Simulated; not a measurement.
# SnO2 monolayer (1T): vibrational entropy S against temperature, fitted and tested on a withheld row

System: SnO2 monolayer (1T), 1 Sn and 2 O in the cell. Cell as run: a = 3.171, b = 3.171, c = 28.308 Å, angles 90.0, 90.0, 120.0°, 3 atoms. From the study “SnO2 monolayer (1T): phonons and vibrational spectra”.

Method: DFT LDA, scalar-relativistic, plane waves, PAW. Settings shared by all rows: cutoff 420 eV, 12×12×1 k-mesh, 6×6×1 q-mesh, fixed occupations. Values taken over the cell's volume include its vacuum. The program's warnings: phonon interpolation lacks quadrupole term and symmetry narrowed by fft grid. Without the field, the optical modes at Γ span 414 to 549 cm⁻¹. In a sheet or slab the interpolated bending branch near Γ is rough, since the rotational sum rule isn't imposed. Spin-orbit coupling is left out, which can matter for the heavy elements here. The starting cell was built on a prototype and not taken from a measurement. These are harmonic frequencies at zero temperature: anharmonic shifts, linewidths and thermal expansion are left out.

Harmonic thermodynamic functions per atom, from the density of states. Interpolated from a 6×6×1 q mesh.

The table, with one value held back:

```tsv
temperature (K)	vibrational entropy S (J/mol-atom/K)
0	0.00
100	5.25
200	12.18
300	18.86
400	24.58
500	?
600	33.56
700	37.14
800	40.31
900	43.13
1000	45.67
```

**Question.** What vibrational entropy S should the row at temperature = 500 K hold? Fit a suitable law to the other rows.

**Law.** At high temperature the harmonic entropy is S = 3R [ln(T/θ₀) + 1] + b/T², with kθ₀ the geometric mean of ħω, so S − 3R ln T is a straight line in 1/T² (3R = 24.943 J/(mol K), T in K). Only rows from 300 K up are used. In symbols, S − 3R ln T = c0 + c1 (10⁴/T²), with vibrational entropy S in J/mol-atom/K.

**Fit.** Least squares on 7 rows: the means are 0.0371096 for 10⁴/T² and -125.736 for S − 3R ln T; the sums about the means are Sxx = 0.00829651 and Sxy = 0.26457. So c1 = Sxy/Sxx = 31.8893 and c0 = -125.736 − c1 × 0.0371096 = -126.919.

```tsv
temperature (K)	10⁴/T²	S − 3R ln T	computed	fit	computed − fit
300	0.11111	-123.4117	18.86	18.896	-0.036
400	0.0625	-124.8675	24.58	24.522	0.058
600	0.027778	-126.0012	33.56	33.528	0.032
700	0.020408	-126.2662	37.14	37.138	0.002
800	0.015625	-126.4269	40.31	40.316	-0.006
900	0.012346	-126.5449	43.13	43.150	-0.020
1000	0.01	-126.6329	45.67	45.703	-0.033
```

The intercept is 3R (1 − ln θ₀), so θ₀ = exp(1 − c0/3R) = 441 K, or 306 cm⁻¹.

**Prediction.** At temperature = 500 K, 10⁴/T² = 0.04, the fit gives S − 3R ln T = -125.6434, so the law predicts 29.370 J/mol-atom/K. The computed value is 29.42 J/mol-atom/K, 0.050 above the prediction (0.2 % of it). The row lies between fitted rows, so this is an interpolation.

Cost of the run (DFPT phonons, LDA, SnO2, 3 atoms, k-mesh 12×12×1, cutoff 420 eV, q-mesh 6×6×1): 4.5 min of wall time on 8 threads of Arm Neoverse V2, shared host.

[Logs are printed without paths, hosts, clocks, repeated set-up lines and the standing remarks that a program may print on its own settings, such as how far it seeks lower states.]

[Hosts, paths, dates, database ids (printed as entryN), source tags and the programs' standing remarks are cut or masked in the printed files.]
